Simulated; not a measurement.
**LiCaCl3 (model cell, started as cubic perovskite with Ca in the octahedra): phonon inputs changed**

Aim: a phonon run on LiCaCl3 (model cell, started as cubic perovskite with Ca in the octahedra) at the usual settings, then tests of other inputs against it.

Method: DFT PBEsol, scalar-relativistic, plane waves, PAW; PAW set soft_1.

Report form: the programs' logs are mostly left out.

The structure was built from a prototype and need not be the compound's stable phase.

### 1. Set-up

Symmetry: Pm-3m, No. 221, cubic system. Conventional cell: a = 5.267 Å, b = 5.267 Å, c = 5.267 Å, α = 90.00°, β = 90.00°, γ = 90.00°. Nearest to Li lie 12 Cl at 3.72 Å. Nearest to Ca lie 6 Cl at 2.63 Å. Cl has 2 Ca at 2.63 Å nearest. Farther neighbours and most contacts between anions are not listed.

### 2. Linear response at the zone centre

The cell comes from relaxations at this level that are not shown. The zone centre comes first: it holds the modes that light can see, as far as symmetry allows. The response to a homogeneous field gives the Born charges and the dielectric tensor.

Contents of input.yaml:

```yaml
crystal:
  lattice:
    - [5.2669287819, 0.0, 0.0]
    - [0.0, 5.2669287819, 0.0]
    - [0.0, 0.0, 5.2669287819]
  atoms:
    - { symbol: Li, position: [0.0, 0.0, 0.0] }
    - { symbol: Ca, position: [0.5, 0.5, 0.5] }
    - { symbol: Cl, position: [0.5, 0.5, 0.0] }
    - { symbol: Cl, position: [0.5, 0.0, 0.5] }
    - { symbol: Cl, position: [0.0, 0.5, 0.5] }
kpoints:
  mp_grid: { grid: [4, 4, 4] }
hamiltonian:
  xc: pbesol
  pseudopotentials: { kind: paw, paw: { folder: soft_1 }, xc_functional: pbe }
scf:
  occupations: { method: fixed }
output:
  eigenvalues: true
phonons:
  method: dfpt
  dielectric: true
  rigid_motions: translations
```

On the command line:

```console
dft run input.yaml --threads 4 --pin off --max-ram 16384MiB --backend cpu --events-out ev --progress --plain --runs-dir out
```

Elapsed: 22 s, on 4 threads of Arm Neoverse V1, shared host; peak memory 0.73 GiB.

A gap read on the k-mesh alone can miss the band edges.

Numbers from this step:

```yaml
gap_on_the_k_mesh: 3.738 eV
volume_per_atom: 29.22 Å³
sum_rule_residual_before_enforcement: 1.30e-4 eV/Å²
miss_of_the_charge_sum_rule: 0.007311 e
estimated_error_of_the_dielectric_tensor: 0.005700
estimated_error_of_the_born_charges: 0.01350 e
point_group: m-3m
highest_optical_mode_at_the_zone_centre_no_lo_to_term: 301.0 cm⁻¹
lowest_optical_zone_centre_mode: -180.7 cm⁻¹
mean_high_frequency_dielectric_constant: 2.636
largest_born_charge_third_of_the_trace: 2.374 e
top_of_the_zone_centre_spectrum_with_the_field: 360.8 cm⁻¹
```

Without the LO-TO term. Patterns of degenerate modes are one choice out of their space. The modes at Γ (shares of kinetic energy by element, %) (negative means imaginary):

```
mode  frequency (cm⁻¹)  symmetry  Li %  Ca %  Cl %
   1            -180.7       T1u    89     0    11
   2            -180.7       T1u    89     0    11
   3            -180.7       T1u    89     0    11
   4             -42.1       T2u     0     0   100
   5             -42.1       T2u     0     0   100
   6             -42.1       T2u     0     0   100
   7               0.0  acoustic     5    26    69
   8               0.0  acoustic     5    26    69
   9               0.0  acoustic     5    26    69
  10             105.8       T1u     7    35    58
  11             105.8       T1u     7    35    58
  12             105.8       T1u     7    35    58
  13             301.0       T1u     0    38    62
  14             301.0       T1u     0    38    62
  15             301.0       T1u     0    38    62
```

Displacements in mode 2 (-180.7 cm⁻¹), the largest set to 1:
```
Li1  0.00 -0.29  1.00
Ca2  0.00 -0.01  0.02
Cl3  0.00  0.03  0.01
Cl4  0.00  0.00 -0.11
Cl5  0.00  0.03 -0.11
```

Displacements in mode 4 (-42.1 cm⁻¹), the largest set to 1:
```
Li1  0.00  0.00  0.00
Ca2  0.00  0.00  0.00
Cl3  0.21  0.09  0.00
Cl4 -0.21  0.00  1.00
Cl5  0.00 -0.09 -1.00
```

Before it was imposed, the acoustic sum rule was missed by 1.3e-4 eV/Å² and the charge sum rule by 0.0073 e. Small misses are needed for a sound result but don't prove that mesh and cutoff are converged. The lowest optical mode is imaginary, 180.7i cm⁻¹, so the energy falls along it.

### 3. Phonons on a q mesh

Stability and thermal properties need the whole zone. Linear response on a 2×2×2 q mesh gives force constants as far as a supercell of that size would, and the tensors from the zone-centre run are typed in so that the long-range dipole term is interpolated apart.

input.yaml, the sections that differ from step 2:

```yaml
phonons:
  method: dfpt
  qmesh: [2, 2, 2]
  temperatures: { t_max: 1000, t_step: 50 }
  qpath:
    path:
      - [[0.0, 0.0, 0.0], [0.0, 0.5, 0.0], [0.5, 0.5, 0.0], [0.0, 0.0, 0.0], [0.5, 0.5, 0.5], [0.0, 0.5, 0.0]]
      - [[0.5, 0.5, 0.5], [0.5, 0.5, 0.0]]
    npoints: 10
  non_analytic_term:
    high_frequency_dielectric_tensor: [[2.6363, 0.0, 0.0], [0.0, 2.6363, 0.0], [0.0, 0.0, 2.6363]]
    born_effective_charges:
      - { species: Li, tensor: [[1.3468, 0.0, 0.0], [0.0, 1.3468, 0.0], [0.0, 0.0, 1.3468]] }
      - { species: Ca, tensor: [[2.3743, 0.0, 0.0], [0.0, 2.3743, 0.0], [0.0, 0.0, 2.3743]] }
      - { species: Cl, tensor: [[-0.8776, 0.0, 0.0], [0.0, -0.8776, 0.0], [0.0, 0.0, -1.9659]] }
      - { species: Cl, tensor: [[-0.8776, 0.0, 0.0], [0.0, -1.9659, 0.0], [0.0, 0.0, -0.8776]] }
      - { species: Cl, tensor: [[-1.9659, 0.0, 0.0], [0.0, -0.8776, 0.0], [0.0, 0.0, -0.8776]] }
    source: "zone-centre run at this cell"
# crystal, kpoints, hamiltonian, scf, output: as in step 2
```

Wall time 53 s (4 threads); peak memory 0.64 GiB; 3.4 min of CPU time.

Numbers from this step:

- sum-rule residual before enforcement: 1.29e-4 eV/Å²
- lowest frequency on the path: -180.7 cm⁻¹
- highest frequency on the path or at a solved wavevector: 360.8 cm⁻¹
- lowest mode on the q mesh (acoustic modes at Γ apart): -180.7 cm⁻¹

Frequencies (cm⁻¹) solved at each irreducible wavevector; negative means imaginary. Frequencies by wavevector, by row:

```csv
q in reciprocal lattice units,star,mode 1,mode 2,mode 3,mode 4,mode 13,mode 14,mode 15
0 0 0,1,-180.7,-180.7,-180.7,-42.1,301,301,301
0 0 -0.5,3,-171.2,-171.2,-43.3,-43.3,286.3,300.7,300.7
0 -0.5 -0.5,3,-160.5,-160.5,-157.9,-86.3,254.6,286.5,300.4
-0.5 -0.5 -0.5,1,-178.3,-178.3,-178.3,-86.5,244.6,244.6,294.8
```

Symmetry leaves 4 wavevectors to solve. The lowest mode among them, the acoustic zeros apart, lies at Γ and is imaginary, 180.7i cm⁻¹, so the energy falls along it.

### 4. Test: Anderson mixing at beta 1.5

The change under test: Anderson mixing at beta 1.5. Strong mixing can keep the SCF from settling. Against the base run the input also has no typed dielectric and Born tensors, no q mesh and a cap on SCF iterations.

This step: DFT PBEsol, scalar-relativistic, plane waves, PAW.

input.yaml, the sections that differ from step 3:

```yaml
scf:
  occupations: { method: fixed }
  max_iter: 50
  mixing: { algorithm: anderson, beta: 1.5, ndim: 1, preconditioner: none }
phonons:
  method: dfpt
# crystal, kpoints, hamiltonian, output: as in step 3
```

Wall time 0.03 s (4 threads); peak memory 0.032 GiB.

The input was rejected at the start.

The program's message: “Error: invalid value for `scf.mixing.beta`: must be finite and in (0, 1]; got 1.5”

The fault put into the input: mixing far too strong.

### 5. Test: cold smearing 0.2 eV

The change under test: cold smearing 0.2 eV. Smearing changes how the states near the Fermi level or the gap screen a displacement. Against the base run the input also has no typed dielectric and Born tensors.

This step: DFT PBEsol, scalar-relativistic, plane waves, PAW; PAW set soft_1.

input.yaml, the sections that differ from step 4:

```yaml
scf:
  occupations: { method: cold, width: 0.2 }
phonons:
  method: dfpt
  qmesh: [2, 2, 2]
  temperatures: { t_max: 1000, t_step: 50 }
  qpath:
    path:
      - [[0.0, 0.0, 0.0], [0.0, 0.5, 0.0], [0.5, 0.5, 0.0], [0.0, 0.0, 0.0], [0.5, 0.5, 0.5], [0.0, 0.5, 0.0]]
      - [[0.5, 0.5, 0.5], [0.5, 0.5, 0.0]]
    npoints: 10
# crystal, kpoints, hamiltonian, output: as in step 4
```

Run time: 58 s. Hardware: 4 threads; peak memory 0.65 GiB.

This step gave:

```
sum-rule residual before enforcement                    : 1.22e-4 eV/Å²
miss of the charge sum rule                             : 3.23e-5 e
highest frequency on the path or at a solved wavevector : 361 cm⁻¹
mean high-frequency dielectric constant                 : 2.635
largest Born charge (third of the trace)                : 2.375 e
top of the zone-centre spectrum with the field          : 361.0 cm⁻¹
```

Frequencies (cm⁻¹) solved at each irreducible wavevector; negative means imaginary. Frequencies by wavevector, by row:

(Unchanged from step 3.)

Without the LO-TO term. Patterns of degenerate modes are one choice out of their space. Modes at Γ, with each element's share of the kinetic energy (negative means imaginary):

(Unchanged from step 2.)

With cold smearing 0.2 eV the modes on the same q mesh, paired by rank, move by less than 0.1 cm⁻¹. The gap is many times the width, so the smearing changes the occupations by next to nothing.

### 6. Summary of results

| Item | Value |
| --- | --- |
| highest optical mode at the zone centre (no LO-TO term), base | 301 cm⁻¹ |
| lowest optical zone-centre mode, base | -181 cm⁻¹ |
| highest optical mode at the zone centre (no LO-TO term), cold smearing 0.2 eV | 301 cm⁻¹ |
| lowest optical zone-centre mode, cold smearing 0.2 eV | -181 cm⁻¹ |

In words: With Anderson mixing at beta 1.5 the run was refused at the start: mixing far too strong. With cold smearing 0.2 eV the modes on the same q mesh, paired by rank, move by less than 0.1 cm⁻¹. The gap is many times the width, so the smearing changes the occupations by next to nothing. The base run itself has imaginary modes: it ran to its end, but the structure is not a minimum. The PAW files were made for PBE and serve the other functionals too. The starting cell was built on a prototype and not taken from a measurement, so the phase need not exist. These are harmonic frequencies at zero temperature: anharmonic shifts, linewidths and thermal expansion are left out.

[Logs are printed without paths, hosts, clocks, repeated set-up lines and the standing remarks that a program may print on its own settings, such as how far it seeks lower states.]

[Hosts, paths, dates, database ids (printed as entryN), source tags and the programs' standing remarks are cut or masked in the printed files.]
